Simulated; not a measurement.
# The alpha-Ga2Se3 ferroelectric layer monolayer under a gate

How does the alpha-Ga2Se3 ferroelectric layer monolayer take up charge from its gate?

Main program and level: unnamed code; plane-wave DFT, PBE-D3(BJ), built-in PAW.

## Step 1: The structure

The cell holds 5 atoms: 3 Se and 2 Ga. Its edges and angles: a = 3.840 Å, b = 3.840 Å, c = 44.170 Å, α = 90.0°, β = 90.0°, γ = 120.0°. Vacuum lies along c.

## Step 2: Relaxing the slab

The starting cell is a guess, so the in-plane lattice and the atoms are relaxed first, with the slab cut off from its images along the normal.

The input, input.yaml:

```yaml
crystal:
  lattice:
    - [3.84, 0.0, 0.0]
    - [-1.92, 3.3255375505, 0.0]
    - [0.0, 0.0, 44.1701484463]
  atoms:
    - { symbol: Se, position: [0.0, 0.0, 0.425626824] }
    - { symbol: Ga, position: [0.3333333333, 0.6666666667, 0.4536891258] }
    - { symbol: Se, position: [0.3333333333, 0.6666666667, 0.5084772595] }
    - { symbol: Ga, position: [0.6666666667, 0.3333333333, 0.5460735201] }
    - { symbol: Se, position: [0.0, 0.0, 0.574373176] }
  periodic: [true, true, false]
kpoints:
  mp_grid: { grid: [12, 12, 1] }
hamiltonian:
  xc: pbe
  dispersion: d3bj
scf:
  occupations: { method: fermi_dirac, width: 0.05 }
  convergence: { dr2_threshold: 1.0e-09 }
relax:
  f_tol: 0.004
  max_steps: 90
  cell: {}
output:
  write_potential: true
  write_density: true
  volumetric_format: npy
```

On the command line:

```
$ dft run input.yaml --threads 4 --pin off --max-ram 16384MiB --backend cpu --events-out ev --progress --plain --runs-dir out
```

Numbers of over 12 decimals in the logs are rounded to 6 here.

The log of the run:

```text
Warning: relax.cell: scf.convergence.dr2_threshold = 1e-9 eV is looser than the 1.82103044212e-10 eV advised for a relaxation that steers and ends on the stress (1e-10 eV for each atom of the cell: 5, times the square of relax.cell.stress_2d_tol = 0.05 N/m over 16.6 Å (the atoms' height at the walk's start and 5 Å past either face), 3.017e-2 GPa, over a crystal's default 0.05). What an SCF threshold leaves in a stress goes as its square root, and in the free energy as the threshold itself, and one threshold admits the most on a small cell: [figures from the program's tests cut] Set scf.convergence.dr2_threshold to 1.82103044212e-10 eV or tighter. [rest of the remark cut]
Engine: dft, aarch64-unknown-linux-gnu
Pseudopotentials: kind: paw
Pseudopotential: Se, paw, valence charge 16, recommended cutoff 420 eV (normal), Se.paw
Pseudopotential: Ga, paw, valence charge 13, recommended cutoff 420 eV (normal), Ga.paw
Functional definition: PBE
  parameter kappa = 0.804
  parameter beta = 0.066725
  exchange = pbe_x(kappa = kappa, mu = beta*pi^2/3)
  correlation = pbe_c(beta = beta)
Crystal: 5 atoms, lattice volume = 564.056 Å³
Basis set: ecut = 420 eV, 10983 PW (Γ), exchange–correlation on 54×54×600 points (8 copies of the dense FFT grid, shifted against one another)
Bands: 45, of which v1, the nominal top of the filled ones, is band 37 counted from 1 (36 counted from 0)
Symmetry: 6 space group operations
Space group: P3m1 (ITA 156), of the structure as read, at distance tolerance 8.3e-5 Å
k-points: 19 of 144 (time reversal used)
Non-local potential: Se, projectors of the file, l = 0: 2, l = 1: 2, l = 2: 3, l = 3: 1
Non-local potential: Ga, projectors of the file, l = 0: 2, l = 1: 2, l = 2: 3, l = 3: 1
PAW form: soft (Blöchl's): semilocal exchange-correlation on the pseudo side does not see the compensation charge
PAW one-centre angular grid: Se, 590 points (default); XC on 64 Gauss nodes
PAW one-centre angular grid: Ga, 590 points (default); XC on 64 Gauss nodes
Initial density: superposition of atomic densities (neutral atoms: chi_scale 0, normalization atom), corrected by the library's trained network
Initial wavefunctions: pseudopotential atomic-orbital guess
Functional: x = pbe(κ = 0.804, μ = 0.219515), c = pbe(β = 0.066725)
SCF iter   1: F=—  HF=-23977.003235 eV  |F-HF|=—  |Δ(HF+E_count)|=         —  Δρ=1.31e-3  dr2=1.71e-1  ethr=1.77e-3  ⟨swp⟩=11.4  Hψ=4167  notcnv=0  defer=19
preconditioner: auto → Resta (q_TF=auto, 1.945 Å⁻¹)  ε∞=1.5  [insulator: Δε(μ)=1.099 eV  Ē_g=14.081 eV  σ=0.050 eV  W_gap=1.00  n_scr=68 (ndim 8)  ℏωp=10.4 eV  f_vac=0.770  D(μ)=0.00/eV (n_scr^D=0)  ε∞_Penn≈1.5  vacuum switching on, ρ_ref=1.4e-2 e/Å³]
SCF iter   2: F=—  HF=-23977.101275 eV  |F-HF|=—  |Δ(HF+E_count)|=   9.80e-2  Δρ=3.51e-3  dr2=1.61e0  ethr=2.31e-4  ⟨swp⟩=4.8  Hψ=1798  notcnv=0  defer=42  recentre
SCF iter   3: F=—  HF=-23976.983212 eV  |F-HF|=—  |Δ(HF+E_count)|=   1.18e-1  Δρ=4.76e-4  dr2=1.52e-2  ethr=2.31e-4  ⟨swp⟩=4.4  Hψ=1371  notcnv=0  defer=42
SCF iter   4: F=—  HF=-23976.982336 eV  |F-HF|=—  |Δ(HF+E_count)|=   8.76e-4  Δρ=2.61e-4  dr2=5.71e-4  ethr=2.05e-5  ⟨swp⟩=2.0  Hψ=1115  notcnv=0  defer=40
SCF iter   5: F=—  HF=-23976.982851 eV  |F-HF|=—  |Δ(HF+E_count)|=   5.15e-4  Δρ=1.36e-4  dr2=2.59e-4  ethr=7.71e-7  ⟨swp⟩=3.1  Hψ=1708  notcnv=0  defer=40
SCF iter   6: F=—  HF=-23976.982984 eV  |F-HF|=—  |Δ(HF+E_count)|=   1.33e-4  Δρ=1.34e-4  dr2=1.52e-4  ethr=3.50e-7  ⟨swp⟩=2.6  Hψ=1385  notcnv=0  defer=40
SCF iter   7: F=—  HF=-23976.982948 eV  |F-HF|=—  |Δ(HF+E_count)|=   3.65e-5  Δρ=6.72e-5  dr2=8.17e-5  ethr=2.05e-7  ⟨swp⟩=2.2  Hψ=1236  notcnv=0  defer=40
SCF iter   8: F=—  HF=-23976.982952 eV  |F-HF|=—  |Δ(HF+E_count)|=   4.11e-6  Δρ=2.62e-5  dr2=1.02e-5  ethr=1.10e-7  ⟨swp⟩=2.0  Hψ=1171  notcnv=0  defer=40
SCF iter   9: F=—  HF=-23976.982947 eV  |F-HF|=—  |Δ(HF+E_count)|=   4.57e-6  Δρ=9.70e-6  dr2=1.10e-6  ethr=1.38e-8  ⟨swp⟩=2.3  Hψ=1299  notcnv=0  defer=40
SCF iter  10: F=—  HF=-23976.982929 eV  |F-HF|=—  |Δ(HF+E_count)|=   1.82e-5  Δρ=2.08e-6  dr2=6.91e-8  ethr=1.48e-9  ⟨swp⟩=2.8  Hψ=1558  notcnv=0  defer=41
SCF iter  11: F=—  HF=-23976.982929 eV  |F-HF|=—  |Δ(HF+E_count)|=   4.58e-9  Δρ=8.66e-7  dr2=3.23e-8  ethr=9.34e-11  ⟨swp⟩=2.8  Hψ=1336  notcnv=0  defer=41
SCF iter  12: F=—  HF=-23976.982929 eV  |F-HF|=—  |Δ(HF+E_count)|=   6.38e-9  Δρ=3.79e-7  dr2=6.80e-9  ethr=4.37e-11  ⟨swp⟩=2.2  Hψ=995  notcnv=0  defer=41
SCF iter  13: F=-23976.982929 eV  HF=-23976.982929 eV  |F-HF|=1.83e-9  |Δ(HF+E_count)|=  7.24e-10  Δρ=1.71e-7  dr2=1.82e-10  ethr=1.35e-12  ⟨swp⟩=8.3  Hψ=5755  notcnv=0
SCF 1 converged in 13 iterations: F = -23976.982929 eV  dr2 = 1.82e-10
  greatest PAW one-centre occupation: 1.000 electrons in one spin orbital (limit 2), on the Se atom at site 4 (counted from 0), in its partial waves of l = 2
relax step   1: F+E_penalty+E_count = -23976.98292912 eV  Δ(F+E_penalty+E_count) = +0.000e0 eV  max|allowed force component| = 7.779e-1 eV/Å  Δτ_max = 0.0000 Å  P = -2.502 N/m  Ω = 564.056 Å³  fix = [c, alpha, beta]  reactions: c -0.000 N/m  (13 SCF iters, accepted)
Crystal: 5 atoms, lattice volume = 558.676 Å³
Basis set: ecut = 420 eV, 10899 PW (Γ), exchange–correlation on 54×54×600 points (8 copies of the dense FFT grid, shifted against one another)
Initial density: handed on by an earlier stage of this run
Initial wavefunctions: those handed on with the density
iter 1 solved again at ethr=2.38e-4 eV; its pass at ethr=3.10e-3 eV (dr2=1.76e-1 eV) is discarded
SCF iter   1: F=—  HF=-23977.088744 eV  |F-HF|=—  |Δ(HF+E_count)|=         —  Δρ=5.30e-3  dr2=1.78e-1  ethr=2.38e-4  ⟨swp⟩=3.6  Hψ=4349  notcnv=0
preconditioner: auto → Resta (q_TF=auto, 1.948 Å⁻¹)  ε∞=1.5  [insulator: Δε(μ)=1.075 eV  Ē_g=14.338 eV  σ=0.050 eV  W_gap=1.00  n_scr=68 (ndim 8)  ℏωp=10.4 eV  f_vac=0.778  D(μ)=0.00/eV (n_scr^D=0)  ε∞_Penn≈1.5  vacuum switching on, ρ_ref=1.5e-2 e/Å³]
SCF iter   2: F=—  HF=-23977.153916 eV  |F-HF|=—  |Δ(HF+E_count)|=   6.52e-2  Δρ=3.81e-3  dr2=1.11e0  ethr=2.38e-4  ⟨swp⟩=5.1  Hψ=2374  notcnv=0  defer=48  recentre
preconditioner: auto → LDOS  [insulator: Δε(μ)=0.327 eV  Ē_g=14.097 eV  σ=0.050 eV  W_gap=0.86  n_scr=68 (ndim 8)  ℏωp=10.4 eV  f_vac=0.778  D(μ)=0.07/eV (n_scr^D=2)  ε∞_Penn≈1.5  β→1.0]
SCF iter   3: F=—  HF=-23977.078493 eV  |F-HF|=—  |Δ(HF+E_count)|=   7.54e-2  Δρ=3.84e-3  dr2=9.42e-2  ethr=2.38e-4  ⟨swp⟩=5.2  Hψ=1481  notcnv=0  defer=55
SCF iter   4: F=—  HF=-23977.070131 eV  |F-HF|=—  |Δ(HF+E_count)|=   8.36e-3  Δρ=1.30e-3  dr2=5.01e-3  ethr=1.27e-4  ⟨swp⟩=3.5  Hψ=1418  notcnv=0  defer=51
[...]
SCF iter   3: F=—  HF=-23977.089839 eV  |F-HF|=—  |Δ(HF+E_count)|=   6.48e-3  Δρ=1.15e-3  dr2=9.60e-3  ethr=2.46e-5  ⟨swp⟩=3.5  Hψ=1277  notcnv=0  defer=44
SCF iter   4: F=—  HF=-23977.088984 eV  |F-HF|=—  |Δ(HF+E_count)|=   8.55e-4  Δρ=6.76e-4  dr2=1.15e-3  ethr=1.30e-5  ⟨swp⟩=2.3  Hψ=971  notcnv=0  defer=42
SCF iter   5: F=—  HF=-23977.088965 eV  |F-HF|=—  |Δ(HF+E_count)|=   1.91e-5  Δρ=9.99e-5  dr2=4.80e-5  ethr=1.55e-6  ⟨swp⟩=2.9  Hψ=1358  notcnv=0  defer=42
SCF iter   6: F=—  HF=-23977.088980 eV  |F-HF|=—  |Δ(HF+E_count)|=   1.58e-5  Δρ=3.77e-5  dr2=7.34e-6  ethr=6.48e-8  ⟨swp⟩=2.4  Hψ=1488  notcnv=0  defer=42
SCF iter   7: F=—  HF=-23977.088981 eV  |F-HF|=—  |Δ(HF+E_count)|=   7.89e-7  Δρ=1.31e-5  dr2=6.43e-7  ethr=9.92e-9  ⟨swp⟩=2.8  Hψ=1603  notcnv=0  defer=42
SCF iter   8: F=—  HF=-23977.088962 eV  |F-HF|=—  |Δ(HF+E_count)|=   1.89e-5  Δρ=5.62e-6  dr2=1.12e-7  ethr=8.68e-10  ⟨swp⟩=2.8  Hψ=1448  notcnv=0  defer=43
SCF iter   9: F=—  HF=-23977.088962 eV  |F-HF|=—  |Δ(HF+E_count)|=   2.32e-8  Δρ=1.45e-6  dr2=9.65e-9  ethr=1.51e-10  ⟨swp⟩=2.8  Hψ=1403  notcnv=0  defer=43
SCF iter  10: F=-23977.088962 eV  HF=-23977.088962 eV  |F-HF|=1.34e-9  |Δ(HF+E_count)|=   4.51e-9  Δρ=3.70e-7  dr2=4.41e-10  ethr=1.35e-12  ⟨swp⟩=8.9  Hψ=6435  notcnv=0
SCF 3 converged in 10 iterations: F = -23977.088962 eV  dr2 = 4.41e-10
relax step   3: F+E_penalty+E_count = -23977.08896233 eV  Δ(F+E_penalty+E_count) = -1.941e-2 eV  max|allowed force component| = 1.443e-1 eV/Å  Δτ_max = 0.0608 Å  P = -0.343 N/m  Ω = 552.924 Å³  energy of the carried Pulay correction = +3.997e-4 eV  fix = [c, alpha, beta]  reactions: c -0.000 N/m  (10 SCF iters, accepted)
[...]
relax step   4: F+E_penalty+E_count = -23977.09065189 eV  Δ(F+E_penalty+E_count) = -1.690e-3 eV  max|allowed force component| = 5.495e-2 eV/Å  Δτ_max = 0.0052 Å  P = -0.132 N/m  Ω = 550.812 Å³  energy of the carried Pulay correction = +4.764e-4 eV  fix = [c, alpha, beta]  reactions: c -0.000 N/m  (9 SCF iters, accepted)
[...]
relax step   5: F+E_penalty+E_count = -23977.09097054 eV  Δ(F+E_penalty+E_count) = -3.186e-4 eV  max|allowed force component| = 2.247e-3 eV/Å  Δτ_max = 0.0038 Å  P = -0.011 N/m  Ω = 549.864 Å³  energy of the carried Pulay correction = +5.109e-4 eV  fix = [c, alpha, beta]  reactions: c -0.000 N/m  (8 SCF iters, accepted)
Initial wavefunctions: pseudopotential atomic-orbital guess (no wavefunctions were taken with the density)
iter 1 solved again at ethr=6.11e-7 eV; its pass at ethr=3.10e-3 eV (dr2=4.52e-4 eV) is discarded
SCF iter   1: F=—  HF=-23977.090419 eV  |F-HF|=—  |Δ(HF+E_count)|=         —  Δρ=1.16e-5  dr2=2.34e-7  ethr=6.11e-7  ⟨swp⟩=4.9  Hψ=7363  notcnv=0
eigensolver tolerance schedule: the retry pair's looser diagonalisation over-reported the residual by 1931.71 of it (diagonalisation noise at 0.62 of the residual, at the tolerance the schedule requests for it); recorded, not acted on — ethr = c·dr2/N_el stays at c = 1.0e-1
preconditioner: auto → Resta (q_TF=auto, 1.953 Å⁻¹)  ε∞=1.5  [insulator: Δε(μ)=1.041 eV  Ē_g=14.271 eV  σ=0.050 eV  W_gap=1.00  n_scr=56 (ndim 8)  ℏωp=10.5 eV  f_vac=0.774  D(μ)=0.00/eV (n_scr^D=0)  ε∞_Penn≈1.5  vacuum switching on, ρ_ref=1.5e-2 e/Å³]
SCF iter   2: F=—  HF=-23977.090416 eV  |F-HF|=—  |Δ(HF+E_count)|=   3.27e-6  Δρ=1.10e-5  dr2=3.01e-7  ethr=3.16e-10  ⟨swp⟩=4.3  Hψ=2549  notcnv=0
SCF iter   3: F=—  HF=-23977.090416 eV  |F-HF|=—  |Δ(HF+E_count)|=   8.27e-8  Δρ=2.48e-6  dr2=2.98e-7  ethr=3.16e-10  ⟨swp⟩=2.0  Hψ=1273  notcnv=0
SCF iter   4: F=—  HF=-23977.090416 eV  |F-HF|=—  |Δ(HF+E_count)|=   7.43e-8  Δρ=3.26e-6  dr2=1.25e-6  ethr=3.16e-10  ⟨swp⟩=3.6  Hψ=1404  notcnv=0  recentre
SCF iter   5: F=—  HF=-23977.090416 eV  |F-HF|=—  |Δ(HF+E_count)|=   1.01e-7  Δρ=1.17e-6  dr2=6.70e-8  ethr=3.16e-10  ⟨swp⟩=2.3  Hψ=1009  notcnv=0
SCF iter   6: F=—  HF=-23977.090416 eV  |F-HF|=—  |Δ(HF+E_count)|=   6.37e-9  Δρ=3.29e-7  dr2=3.66e-9  ethr=9.06e-11  ⟨swp⟩=1.9  Hψ=1058  notcnv=0
SCF iter   7: F=-23977.090416 eV  HF=-23977.090416 eV  |F-HF|=4.58e-10  |Δ(HF+E_count)|=  2.00e-10  Δρ=1.25e-7  dr2=7.61e-11  ethr=1.35e-12  ⟨swp⟩=11.2  Hψ=6758  notcnv=0
SCF 6 converged in 7 iterations: F = -23977.090416 eV  dr2 = 7.61e-11
relax step   6: F+E_penalty+E_count = -23977.09041605 eV  Δ(F+E_penalty+E_count) = +5.545e-4 eV  max|allowed force component| = 2.252e-3 eV/Å  Δτ_max = 0.0000 Å  P = -0.009 N/m  Ω = 549.864 Å³  fix = [c, alpha, beta]  reactions: c -0.000 N/m  stress off target by 8.75e-3 N/m on what of the cell is left free  SCF on the basis re-selected at this cell (its energy is not comparable with the rows above)  (7 SCF iters)
basis re-selected at this cell: Δ(F+E_penalty+E_count) = +5.545e-4 eV, ΔP = +0.002 N/m vs the last step (what re-selecting the basis moved, of the pressure what is left beyond the Pulay correction that the steps carried, after the strain that the cell walked since its last selection, with what the two solves' SCF thresholds leave and, on support functions, any second-order correction that the steps lacked; it is no m [...]
SCF converged after 7 iterations
Free energy (F): -23977.090416 eV
Harris-Foulkes:  -23977.090416 eV  (|F-HF|=4.58e-10)
Internal energy: -23977.090414 eV  (E = F + TS)
E sigma→0 (E₀):  -23977.090415 eV
Entropy (-TS):   -0.000002 eV (-0.000 meV/atom)
Fermi energy:    -4.854022 eV
--- Per-component energies (eV) ---
  E_band       = -2243.459047
  E_kinetic    = 586.316656
  E_local      = -339365.676970  (includes V_loc(G=0)·N_el)
  E_nonlocal   = -934.066144
  E_hartree    = 169026.144071
  E_xc         = -449.361292
  E_vxc        = -408.726321  (∫ρ·V_xc dr)
  E_paw        = -9716.197551  (= ΣΔE_a)
  E_vpaw       = -173.593498  (= ΣTr[D̂ρ^β])
  E_aug_tail   = -0.002021  (compensation charges beyond the density's cutoff)
  E_ewald      = 156877.042754
  E_disp       = -1.289918  (pairwise vdW)
  E_smearing   = -0.000002  (= −TS)
  E_closure    = 0.000000  (closes the sum)
  Σ components = -23977.090416   (vs F -23977.090416, Δ=0.00e0)
--- Forces (eV/Å), atoms counted from 1 ---
  atom   1  Se     0.00000000    -0.00000000    -0.00112567
  atom   2  Ga     0.00000000     0.00000000     0.00039726
  atom   3  Se    -0.00000000    -0.00000000     0.00225244
  atom   4  Ga     0.00000000     0.00000000    -0.00207007
  atom   5  Se     0.00000000     0.00000000     0.00054737
  max |Σ_I F_I| component: 1.33e-6 eV/Å
--- 2D stress c σ (N/m, compression-positive) ---
       -0.008754      -0.000000      -0.000000
       -0.000000      -0.008754      -0.000000
       -0.000000      -0.000000      -0.000000
  P = ½ c Tr σ = -0.0088 N/m
--- Band table (eV; the first three rows and the last of 19) ---
  k-point 0: bands = [... 33 lower, -5.7664, -5.7664, -5.6291, -5.6291, -4.3844, -3.3758, -1.7056, -1.0227, ... 4 higher]
  k-point 1: bands = [... 33 lower, -6.3990, -6.0724, -5.8467, -5.4713, -3.9346, -2.9691, -1.4289, -1.2405, ... 4 higher]
  k-point 2: bands = [... 33 lower, -6.7698, -6.5037, -6.3440, -5.4258, -3.4384, -2.6917, -1.7036, -0.8527, ... 4 higher]
  k-point 18: bands = [... 33 lower, -8.2739, -7.9020, -7.4739, -5.9686, -3.4721, -2.9219, -1.2953, -0.4149, ... 4 higher]
  the weakly bound empty levels are not read free of the cell's end (no_gap_told)
--- Relaxed structure (5 steps of the walk, 5 accepted, 1 SCFs on fresh bases) ---
  F+E_penalty+E_count = -23977.09041605 eV   max|allowed force component| = 2.252e-3 eV/Å   (the final SCF, on the basis selected at the relaxed cell)
  cell:  # Å, volume = 549.8645 Å³
    - [3.791387, 0.0, 0]
    - [-1.895693, 3.283437, 0]
    - [0, 0, 44.1701484463]
  atoms:
    - { symbol: Se, position: [-1.0057307056529377e-17, -3.3306690739077814e-17, 0.428845] }
    - { symbol: Ga, position: [0.333333, 0.666667, 0.454971] }
    - { symbol: Se, position: [0.333333, 0.666667, 0.507990] }
    - { symbol: Ga, position: [0.666667, 0.333333, 0.544022] }
    - { symbol: Se, position: [-1.769615095615449e-17, -3.330669073907782e-17, 0.572411] }
```

Elapsed: 84 s, on 4 threads of Arm Neoverse V1, shared host; peak memory 1.1 GiB.

The steps of the relaxation:

| step | energy less that of the first step (eV) | largest force component (eV/Å) | volume (Å³) |
| --- | --- | --- | --- |
| 1 | 0.0000 | 0.7779 | 564.06 |
| 2 | -0.0866 | 0.4446 | 558.68 |
| 3 | -0.1060 | 0.1443 | 552.92 |
| 4 | -0.1077 | 0.0549 | 550.81 |
| 5 | -0.1080 | 0.0022 | 549.86 |
| 6* | -0.1075 | 0.0023 | 549.86 |

Relaxation steps marked * repeat the geometry before them on a plane-wave basis chosen anew for their cell, so energy and pressure can jump there.

The run keeps the 6 symmetry operations that it works with, so distortions that break them were not tested.

| cell as run | before | after | change |
| --- | --- | --- | --- |
| a (Å) | 3.840 | 3.791 | -1.3 % |
| b (Å) | 3.840 | 3.791 | -1.3 % |

The atoms that moved most (Å, along periodic axes as changes of fractional coordinates times the final cell, across vacuum about the mean position):

| atom | dx | dy | dz | length |
| --- | --- | --- | --- | --- |
| Se1 | 0.000 | 0.000 | 0.142 | 0.142 |
| Ga4 | 0.000 | 0.000 | -0.091 | 0.091 |
| Se5 | 0.000 | 0.000 | -0.087 | 0.087 |
| Ga2 | 0.000 | 0.000 | 0.057 | 0.057 |
| Se3 | 0.000 | 0.000 | -0.022 | 0.022 |

The relaxed structure:

```cif
data_structure
_symmetry_space_group_name_H-M 'P 1'
_symmetry_Int_Tables_number 1
_cell_length_a 3.7914
_cell_length_b 3.7914
_cell_length_c 44.1701
_cell_angle_alpha 90.000
_cell_angle_beta 90.000
_cell_angle_gamma 120.000
_cell_volume 549.86
loop_
_atom_site_label
_atom_site_type_symbol
_atom_site_fract_x
_atom_site_fract_y
_atom_site_fract_z
_atom_site_occupancy
Se1 Se 0.00000 0.00000 0.42885 1
Ga2 Ga 0.33333 0.66667 0.45497 1
Se3 Se 0.33333 0.66667 0.50799 1
Ga4 Ga 0.66667 0.33333 0.54402 1
Se5 Se 0.00000 0.00000 0.57241 1
```

The lattice constant a goes from 3.840 to 3.791 Å.

(Part 1 of 3 ends here.)

[Logs are printed without paths, hosts, clocks, repeated set-up lines and the standing remarks that a program may print on its own settings, such as how far it seeks lower states.]

[Hosts, paths, dates, database ids (printed as entryN), source tags and the programs' standing remarks are cut or masked in the printed files.]

[Maps of the electrostatic potential energy from the program leave out the sawtooth potential of an applied field or a dipole correction, so their vacuum need not be flat; planar profiles and work functions include it.]
